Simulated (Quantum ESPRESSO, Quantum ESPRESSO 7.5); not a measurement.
# ZrO2 (fluorite type): gap and tunnelling decay against the lattice constant

Wanted: energy, gap and decay constants of ZrO2 (fluorite type) over a range of lattice constants.

Main program and level: Quantum ESPRESSO 7.5; plane-wave DFT, PBE, GBRV ultrasoft pseudopotentials.

This is a report of a sequence of runs, with most program output left out.

### 1. The starting structure

Symmetry: Fm-3m, No. 225, cubic system. Conventional cell: a = 4.813 Å, b = 4.813 Å, c = 4.813 Å, α = 90.00°, β = 90.00°, γ = 90.00°. Nearest to Zr lie 8 O at 2.08 Å. Nearest to O lie 4 Zr at 2.08 Å. Farther neighbours and most contacts between anions are not listed.

### 2. Ground state, a = 4.813 Å

pwcond needs a cell whose third axis lies along the current and stands perpendicular to the other two.

Input file a0.scf.in:

```
&control
  prefix = 'a0.scf'
  outdir = './out'
  pseudo_dir = './pseudo'
  calculation = 'scf'
  tprnfor = .true.
/
&system
  ibrav = 0
  nat = 6
  ntyp = 2
  ecutwfc = 40
  ecutrho = 200
  occupations = 'fixed'
  nbnd = 28
/
&electrons
  conv_thr = 1e-09
  mixing_beta = 0.6
  electron_maxstep = 120
/
ATOMIC_SPECIES
  Zr  91.2240  zr_pbe_v1.uspp.F.UPF
  O   15.9990  o_pbe_v1.2.uspp.F.UPF
CELL_PARAMETERS angstrom
  3.40330493785085 0.00000000000000 0.00000000000000
  0.00000000000000 3.40330493785085 0.00000000000000
  0.00000000000000 0.00000000000000 4.81300000000000
ATOMIC_POSITIONS crystal
  Zr  0.000000000000 0.000000000000 0.000000000000
  O   0.500000000000 0.000000000000 0.250000000000
  O   0.000000000000 0.500000000000 0.250000000000
  Zr  0.500000000000 0.500000000000 0.500000000000
  O   0.500000000000 0.000000000000 0.750000000000
  O   0.000000000000 0.500000000000 0.750000000000
K_POINTS automatic
  6 6 6 0 0 0
```

Launch:

```console
$ OMP_NUM_THREADS=1 mpirun -n 4 pw.x -nk 4 -in a0.scf.in > a0.scf.out
```

The job ended after 8.5 s (4 MPI ranks of Intel Xeon Platinum 8488C (Sapphire Rapids), shared host; peak memory 0.33 GiB; 33 s of CPU time).

Numbers from this step:

- free energy: -4466.2560 eV
- valence top, on the run's zero: 15.21 eV
- conduction bottom, on the run's zero: 19.01 eV
- gap by band count: 3.802 eV

### 3. Complex bands with pwcond.x, a = 4.813 Å

ikind = 0 solves one period of the crystal for all kz, real and complex, at each energy and k across. ewind and epsproj trim the two-dimensional plane-wave basis; nz1 sets the subslabs.

Input file a0.cbs.in:

```
&inputcond
  outdir = './out'
  prefixl = 'a0.scf'
  band_file = 'a0.cbs'
  ikind = 0
  ewind = 4.0
  epsproj = 1e-05
  nz1 = 7
  energy0 = 5.55
  denergy = -0.15
/
3
  0.00000000 0.00000000 1.00000000
  0.50000000 0.00000000 1.00000000
  0.50000000 0.50000000 1.00000000
45
```

Launch:

```console
$ OMP_NUM_THREADS=1 mpirun -n 4 pwcond.x -in a0.cbs.in > a0.cbs.out
```

Elapsed: 81 s, on 4 MPI ranks; peak memory 0.29 GiB.

Numbers from this step:

| Item | Value |
| --- | --- |
| peak of the smallest κ at the zone centre | 0.271 Å⁻¹ |
| energy of the peak at the zone centre | 1.8 eV |
| peak of the smallest κ at (1/2, 0) | 0.461 Å⁻¹ |
| peak of the smallest κ at (1/2, 1/2) | 0.541 Å⁻¹ |

K across = (0, 0) in the cell's reciprocal vectors; values within 0.0025 1/Å of each other count once, columns are sorted by size at each energy, a dash where no further value was kept. The Im kz of the slowest decaying states by energy, zero at the highest filled level of the SCF mesh:

| energy (eV) | decay 1 (Å⁻¹) | decay 2 (Å⁻¹) | decay 3 (Å⁻¹) |
| --- | --- | --- | --- |
| -1.05 | 0.547 | 0.962 | 1.17 |
| -0.90 | 0.475 | 0.954 | 1.16 |
| -0.75 | 0.369 | 0.944 | 1.14 |
| -0.45 | 0.091 | 0.131 | 0.926 |
| -0.30 | 0.127 | 0.288 | 0.916 |
| -0.15 | 0.153 | 0.364 | 0.906 |
| 0.00 | 0.013 | 0.174 | 0.416 |
| 0.15 | 0.104 | 0.192 | 0.457 |
| 0.45 | 0.175 | 0.219 | 0.517 |
| 0.60 | 0.199 | 0.23 | 0.54 |
| 0.75 | 0.22 | 0.239 | 0.561 |
| 0.90 | 0.238 | 0.247 | 0.579 |
| 1.05 | 0.254 | 0.595 | 0.814 |
| 1.20 | 0.259 | 0.268 | 0.609 |
| 1.50 | 0.267 | 0.293 | 0.633 |
| 1.65 | 0.27 | 0.303 | 0.644 |
| 1.80 | 0.271 | 0.312 | 0.653 |
| 1.95 | 0.271 | 0.321 | 0.661 |
| 2.10 | 0.27 | 0.328 | 0.669 |
| 2.40 | 0.264 | 0.341 | 0.674 |
| 2.55 | 0.259 | 0.347 | 0.654 |
| 2.70 | 0.252 | 0.351 | 0.634 |
| 2.85 | 0.242 | 0.356 | 0.612 |
| 3.00 | 0.231 | 0.359 | 0.588 |
| 3.30 | 0.196 | 0.365 | 0.475 |
| 3.45 | 0.171 | 0.366 | 0.4 |
| 3.60 | 0.134 | 0.305 | 0.368 |
| 3.75 | 0.07 | 0.157 | 0.369 |
| 3.90 | 0.369 | 0.389 | 0.677 |
| 4.05 | 0.335 | 0.368 | 0.659 |
| 4.35 | 0.157 | 0.366 | 0.622 |
| 4.50 | 0.364 | 0.604 | 0.708 |
| 4.65 | 0.361 | 0.586 | 0.706 |
| 4.80 | 0.358 | 0.569 | 0.704 |
| 4.95 | 0.354 | 0.552 | 0.702 |
| 5.25 | 0.213 | 0.344 | 0.519 |
| 5.40 | 0.262 | 0.338 | 0.503 |
| 5.55 | 0.298 | 0.331 | 0.487 |

K across = (1/2, 0) in the cell's reciprocal vectors; values within 0.0025 1/Å of each other count once, columns are sorted by size at each energy, a dash where no further value was kept. Table of Im kz of the slowest decaying states by energy, zero at the highest filled level of the SCF mesh:

| energy (eV) | decay 1 (Å⁻¹) | decay 2 (Å⁻¹) | decay 3 (Å⁻¹) |
| --- | --- | --- | --- |
| -1.05 | 0.3 | 0.523 | 1.05 |
| -0.75 | 0.345 | 0.563 | 1.03 |
| -0.60 | 0.364 | 0.58 | 1.02 |
| -0.30 | 0.205 | 0.394 | 0.608 |
| -0.15 | 0.258 | 0.406 | 0.62 |
| 0.00 | 0.299 | 0.416 | 0.63 |
| 0.15 | 0.333 | 0.426 | 0.639 |
| 0.30 | 0.363 | 0.434 | 0.646 |
| 0.60 | 0.41 | 0.446 | 0.658 |
| 0.75 | 0.43 | 0.451 | 0.662 |
| 1.05 | 0.458 | 0.465 | 0.667 |
| 1.20 | 0.46 | 0.479 | 0.668 |
| 1.50 | 0.461 | 0.504 | 0.667 |
| 1.65 | 0.461 | 0.515 | 0.666 |
| 1.95 | 0.457 | 0.532 | 0.661 |
| 2.10 | 0.454 | 0.539 | 0.657 |
| 2.40 | 0.445 | 0.546 | 0.651 |
| 2.55 | 0.439 | 0.546 | 0.649 |
| 2.85 | 0.423 | 0.538 | 0.647 |
| 3.00 | 0.414 | 0.529 | 0.647 |
| 3.30 | 0.39 | 0.5 | 0.652 |
| 3.45 | 0.376 | 0.48 | 0.655 |
| 3.75 | 0.34 | 0.424 | 0.662 |
| 3.90 | 0.318 | 0.386 | 0.666 |
| 4.20 | 0.258 | 0.638 | 0.675 |
| 4.35 | 0.09 | 0.219 | 0.608 |
| 4.65 | 0.048 | 0.517 | 0.689 |
| 4.80 | 0.39 | 0.694 | 1.58 |
| 5.10 | 0.449 | 0.705 | 1.56 |
| 5.25 | 0.46 | 0.71 | 1.55 |
| 5.55 | 0.467 | 0.722 | 1.53 |

K across = (1/2, 1/2) in the cell's reciprocal vectors; values within 0.0025 1/Å of each other count once, columns are sorted by size at each energy, a dash where no further value was kept. The Im kz of the slowest decaying states by energy, zero at the highest filled level of the SCF mesh:

| energy (eV) | decay 1 (Å⁻¹) | decay 2 (Å⁻¹) | decay 3 (Å⁻¹) |
| --- | --- | --- | --- |
| -1.05 | 0.42 | 0.469 | 0.477 |
| -0.75 | 0.401 | 0.495 | 0.54 |
| -0.60 | 0.364 | 0.502 | 0.569 |
| -0.30 | 0.155 | 0.164 | 0.515 |
| -0.15 | 0.52 | 0.641 | 1.41 |
| 0.00 | 0.02 | 0.525 | 0.661 |
| 0.15 | 0.304 | 0.309 | 0.529 |
| 0.30 | 0.411 | 0.414 | 0.532 |
| 0.60 | 0.537 | 0.728 | - |
| 0.75 | 0.539 | 0.58 | 0.742 |
| 1.05 | 0.541 | 0.648 | 0.767 |
| 1.20 | 0.54 | 0.675 | - |
| 1.50 | 0.538 | 0.719 | 0.799 |
| 1.65 | 0.536 | 0.737 | 0.808 |
| 1.95 | 0.529 | 0.768 | 0.826 |
| 2.10 | 0.524 | 0.78 | 0.834 |
| 2.40 | 0.511 | 0.802 | 0.849 |
| 2.55 | 0.503 | 0.811 | 0.855 |
| 2.85 | 0.483 | 0.826 | 0.868 |
| 3.00 | 0.471 | 0.832 | 0.873 |
| 3.30 | 0.44 | 0.842 | 0.884 |
| 3.45 | 0.42 | 0.846 | 0.888 |
| 3.75 | 0.37 | 0.852 | 0.897 |
| 3.90 | 0.336 | 0.853 | 0.894 |
| 4.20 | 0.234 | 0.84 | 0.855 |
| 4.35 | 0.141 | 0.812 | 0.855 |
| 4.65 | 0.752 | 0.852 | 0.915 |
| 4.80 | 0.718 | 0.851 | 0.917 |
| 5.10 | 0.641 | 0.845 | 0.921 |
| 5.25 | 0.047 | 0.593 | 0.841 |
| 5.55 | 0.435 | 0.832 | 0.924 |

### 4. SCF with pw.x, a = 4.89 Å

a1.scf.in is the input of step 2 with these lines changed:

```diff
@@ -1,3 +1,3 @@
 &control
-  prefix = 'a0.scf'
+  prefix = 'a1.scf'
   outdir = './out'
@@ -25,5 +25,5 @@
 CELL_PARAMETERS angstrom
-  3.40330493785085 0.00000000000000 0.00000000000000
-  0.00000000000000 3.40330493785085 0.00000000000000
-  0.00000000000000 0.00000000000000 4.81300000000000
+  3.45775216000222 0.00000000000000 0.00000000000000
+  0.00000000000000 3.45775216000222 0.00000000000000
+  0.00000000000000 0.00000000000000 4.89000000000000
 ATOMIC_POSITIONS crystal
```

Launch:

```console
$ OMP_NUM_THREADS=1 mpirun -n 4 pw.x -nk 4 -in a1.scf.in > a1.scf.out
```

Run time: 11 s. Hardware: 4 MPI ranks; peak memory 0.33 GiB.

Read from the output:

| Quantity | Value |
| --- | --- |
| free energy | -4467.1541 eV |
| valence top, on the run's zero | 14.33 eV |
| conduction bottom, on the run's zero | 18.01 eV |
| gap by band count | 3.684 eV |

### 5. Complex bands with pwcond.x, a = 4.89 Å

a1.cbs.in is the input of step 3 with these lines changed:

```diff
@@ -2,4 +2,4 @@
   outdir = './out'
-  prefixl = 'a0.scf'
-  band_file = 'a0.cbs'
+  prefixl = 'a1.scf'
+  band_file = 'a1.cbs'
   ikind = 0
```

Launch:

```console
$ OMP_NUM_THREADS=1 mpirun -n 4 pwcond.x -in a1.cbs.in > a1.cbs.out
```

Elapsed: 1.7 min, on 4 MPI ranks; peak memory 0.31 GiB; 6.7 min of CPU time.

Numbers from this step:

- peak of the smallest κ at the zone centre: 0.272 Å⁻¹
- peak of the smallest κ at (1/2, 0): 0.466 Å⁻¹

### 6. Ground state, a = 4.966 Å

a2.scf.in is the input of step 4 with these lines changed:

```diff
@@ -1,3 +1,3 @@
 &control
-  prefix = 'a1.scf'
+  prefix = 'a2.scf'
   outdir = './out'
@@ -25,5 +25,5 @@
 CELL_PARAMETERS angstrom
-  3.45775216000222 0.00000000000000 0.00000000000000
-  0.00000000000000 3.45775216000222 0.00000000000000
-  0.00000000000000 0.00000000000000 4.89000000000000
+  3.51149227537239 0.00000000000000 0.00000000000000
+  0.00000000000000 3.51149227537239 0.00000000000000
+  0.00000000000000 0.00000000000000 4.96600000000000
 ATOMIC_POSITIONS crystal
```

Launch:

```console
$ OMP_NUM_THREADS=1 mpirun -n 4 pw.x -nk 4 -in a2.scf.in > a2.scf.out
```

Wall time 9.6 s (4 MPI ranks); peak memory 0.34 GiB; 38 s of CPU time.

This step gave:

* free energy: -4467.7405 eV
* valence top, on the run's zero: 13.50 eV
* conduction bottom, on the run's zero: 17.07 eV
* gap by band count: 3.566 eV

The run needed 12 iterations to bring the estimated error under 1e-09 Ry.

### 7. Complex bands with pwcond.x, a = 4.966 Å

a2.cbs.in is the input of step 5 with these lines changed:

```diff
@@ -2,4 +2,4 @@
   outdir = './out'
-  prefixl = 'a1.scf'
-  band_file = 'a1.cbs'
+  prefixl = 'a2.scf'
+  band_file = 'a2.cbs'
   ikind = 0
```

Launch:

```console
$ OMP_NUM_THREADS=1 mpirun -n 4 pwcond.x -in a2.cbs.in > a2.cbs.out
```

Elapsed: 97 s, on 4 MPI ranks; peak memory 0.31 GiB; 6.4 min of CPU time.

Read from the output:

* peak of the smallest κ at (1/2, 0): 0.469 Å⁻¹

### 8. SCF with pw.x, a = 5.043 Å

a3.scf.in is the input of step 6 with these lines changed:

```diff
@@ -1,3 +1,3 @@
 &control
-  prefix = 'a2.scf'
+  prefix = 'a3.scf'
   outdir = './out'
@@ -25,5 +25,5 @@
 CELL_PARAMETERS angstrom
-  3.51149227537239 0.00000000000000 0.00000000000000
-  0.00000000000000 3.51149227537239 0.00000000000000
-  0.00000000000000 0.00000000000000 4.96600000000000
+  3.56593949752376 0.00000000000000 0.00000000000000
+  0.00000000000000 3.56593949752376 0.00000000000000
+  0.00000000000000 0.00000000000000 5.04300000000000
 ATOMIC_POSITIONS crystal
```

Launch:

```console
$ OMP_NUM_THREADS=1 mpirun -n 4 pw.x -nk 4 -in a3.scf.in > a3.scf.out
```

Run time: 11 s. Hardware: 4 MPI ranks; peak memory 0.34 GiB; 42 s of CPU time.

This step gave:

| Item | Value |
| --- | --- |
| free energy | -4468.0699 eV |
| valence top, on the run's zero | 12.71 eV |
| conduction bottom, on the run's zero | 16.15 eV |
| gap by band count | 3.442 eV |

### 9. Complex bands with pwcond.x, a = 5.043 Å

a3.cbs.in is the input of step 7 with these lines changed:

```diff
@@ -2,4 +2,4 @@
   outdir = './out'
-  prefixl = 'a2.scf'
-  band_file = 'a2.cbs'
+  prefixl = 'a3.scf'
+  band_file = 'a3.cbs'
   ikind = 0
```

Launch:

```console
$ OMP_NUM_THREADS=1 mpirun -n 4 pwcond.x -in a3.cbs.in > a3.cbs.out
```

The job ended after 1.7 min (4 MPI ranks; peak memory 0.32 GiB; 6.9 min of CPU time).

The run finished, but its numbers are not taken as the system's. The fault: open channels inside the gap, a failure of the reduced basis.

### 10. Ground state, a = 5.12 Å

a4.scf.in is the input of step 8 with these lines changed:

```diff
@@ -1,3 +1,3 @@
 &control
-  prefix = 'a3.scf'
+  prefix = 'a4.scf'
   outdir = './out'
@@ -25,5 +25,5 @@
 CELL_PARAMETERS angstrom
-  3.56593949752376 0.00000000000000 0.00000000000000
-  0.00000000000000 3.56593949752376 0.00000000000000
-  0.00000000000000 0.00000000000000 5.04300000000000
+  3.62038671967512 0.00000000000000 0.00000000000000
+  0.00000000000000 3.62038671967512 0.00000000000000
+  0.00000000000000 0.00000000000000 5.12000000000000
 ATOMIC_POSITIONS crystal
```

Launch:

```console
$ OMP_NUM_THREADS=1 mpirun -n 4 pw.x -nk 4 -in a4.scf.in > a4.scf.out
```

It took 12 s on 4 MPI ranks; peak memory 0.35 GiB; 48 s of CPU time.

Read from the output:

- free energy: -4468.1678 eV
- valence top, on the run's zero: 11.96 eV
- conduction bottom, on the run's zero: 15.28 eV
- gap by band count: 3.317 eV

### 11. Complex bands with pwcond.x, a = 5.12 Å

a4.cbs.in is the input of step 9 with these lines changed:

```diff
@@ -2,4 +2,4 @@
   outdir = './out'
-  prefixl = 'a3.scf'
-  band_file = 'a3.cbs'
+  prefixl = 'a4.scf'
+  band_file = 'a4.cbs'
   ikind = 0
```

Launch:

```console
$ OMP_NUM_THREADS=1 mpirun -n 4 pwcond.x -in a4.cbs.in > a4.cbs.out
```

It took 2 min on 4 MPI ranks; peak memory 0.33 GiB.

Numbers from this step:

```
peak of the smallest κ at the zone centre : 0.27 Å⁻¹
energy of the peak at the zone centre     : 1.65 eV
peak of the smallest κ at (1/2, 0)        : 0.474 Å⁻¹
peak of the smallest κ at (1/2, 1/2)      : 0.539 Å⁻¹
```

K across = (0, 0) in the cell's reciprocal vectors; values within 0.0025 1/Å of each other count once, columns are sorted by size at each energy, a dash where no further value was kept. Im kz of the slowest decaying states against energy, zero at the highest filled level of the SCF mesh:

| energy (eV) | decay 1 (Å⁻¹) | decay 2 (Å⁻¹) | decay 3 (Å⁻¹) |
| --- | --- | --- | --- |
| -1.05 | 0.628 | 0.979 | 1.11 |
| -0.75 | 0.483 | 0.958 | 1.09 |
| -0.45 | 0.069 | 0.171 | 0.935 |
| -0.15 | 0.148 | 0.411 | 0.912 |
| 0.00 | 0.011 | 0.171 | 0.463 |
| 0.15 | 0.104 | 0.191 | 0.502 |
| 0.45 | 0.174 | 0.221 | 0.559 |
| 0.90 | 0.234 | 0.25 | 0.617 |
| 1.20 | 0.261 | 0.644 | 0.785 |
| 1.50 | 0.269 | 0.282 | 0.666 |
| 1.80 | 0.27 | 0.298 | 0.682 |
| 2.10 | 0.266 | 0.31 | 0.669 |
| 2.40 | 0.253 | 0.318 | 0.621 |
| 2.70 | 0.228 | 0.322 | 0.559 |
| 3.00 | 0.181 | 0.323 | 0.409 |
| 3.30 | 0.044 | 0.096 | 0.321 |
| 3.60 | 0.24 | 0.315 | 0.565 |
| 4.05 | 0.299 | 0.497 | 0.707 |
| 4.35 | 0.246 | 0.282 | 0.456 |
| 4.65 | 0.031 | 0.259 | 0.341 |
| 4.95 | 0.227 | 0.318 | 0.383 |
| 5.25 | 0.182 | 0.346 | 0.429 |
| 5.55 | 0.106 | 0.305 | 0.455 |

### 12. SCF with pw.x, a = 5.197 Å

a5.scf.in is the input of step 10 with these lines changed:

```diff
@@ -1,3 +1,3 @@
 &control
-  prefix = 'a4.scf'
+  prefix = 'a5.scf'
   outdir = './out'
@@ -25,5 +25,5 @@
 CELL_PARAMETERS angstrom
-  3.62038671967512 0.00000000000000 0.00000000000000
-  0.00000000000000 3.62038671967512 0.00000000000000
-  0.00000000000000 0.00000000000000 5.12000000000000
+  3.67483394182649 0.00000000000000 0.00000000000000
+  0.00000000000000 3.67483394182649 0.00000000000000
+  0.00000000000000 0.00000000000000 5.19700000000000
 ATOMIC_POSITIONS crystal
```

Launch:

```console
$ OMP_NUM_THREADS=1 mpirun -n 4 pw.x -nk 4 -in a5.scf.in > a5.scf.out
```

It took 17 s on 4 MPI ranks; peak memory 0.35 GiB.

Numbers from this step:

| Item | Value |
| --- | --- |
| free energy | -4468.0653 eV |
| valence top, on the run's zero | 11.25 eV |
| conduction bottom, on the run's zero | 14.44 eV |
| gap by band count | 3.190 eV |

### 13. Complex band structure, a = 5.197 Å

a5.cbs.in is the input of step 11 with these lines changed:

```diff
@@ -2,4 +2,4 @@
   outdir = './out'
-  prefixl = 'a4.scf'
-  band_file = 'a4.cbs'
+  prefixl = 'a5.scf'
+  band_file = 'a5.cbs'
   ikind = 0
```

Launch:

```console
$ OMP_NUM_THREADS=1 mpirun -n 4 pwcond.x -in a5.cbs.in > a5.cbs.out
```

Run time: 1.7 min. Hardware: 4 MPI ranks; peak memory 0.31 GiB; 6.7 min of CPU time.

Read from the output:

- peak of the smallest κ at the zone centre: 0.269 Å⁻¹
- peak of the smallest κ at (1/2, 0): 0.475 Å⁻¹
- peak of the smallest κ at (1/2, 1/2): 0.536 Å⁻¹

### 14. Ground state, a = 5.274 Å

a6.scf.in is the input of step 12 with these lines changed:

```diff
@@ -1,3 +1,3 @@
 &control
-  prefix = 'a5.scf'
+  prefix = 'a6.scf'
   outdir = './out'
@@ -25,5 +25,5 @@
 CELL_PARAMETERS angstrom
-  3.67483394182649 0.00000000000000 0.00000000000000
-  0.00000000000000 3.67483394182649 0.00000000000000
-  0.00000000000000 0.00000000000000 5.19700000000000
+  3.72928116397785 0.00000000000000 0.00000000000000
+  0.00000000000000 3.72928116397785 0.00000000000000
+  0.00000000000000 0.00000000000000 5.27400000000000
 ATOMIC_POSITIONS crystal
```

Launch:

```console
$ OMP_NUM_THREADS=1 mpirun -n 4 pw.x -nk 4 -in a6.scf.in > a6.scf.out
```

Wall time 12 s (4 MPI ranks); peak memory 0.36 GiB; 47 s of CPU time.

This step gave:

| Property | Result |
| --- | --- |
| free energy | -4467.7900 eV |
| valence top, on the run's zero | 10.58 eV |
| conduction bottom, on the run's zero | 13.64 eV |
| gap by band count | 3.061 eV |

(Part 1 of 2 ends here.)

[Logs are printed without paths, hosts, clocks, repeated set-up lines and the standing remarks that a program may print on its own settings, such as how far it seeks lower states.]

[Hosts, paths, dates, database ids (printed as entryN), source tags and the programs' standing remarks are cut or masked in the printed files.]

[Maps of the electrostatic potential energy from the unnamed code leave out the sawtooth potential of an applied field or a dipole correction, so their vacuum need not be flat; planar profiles and work functions include it.]
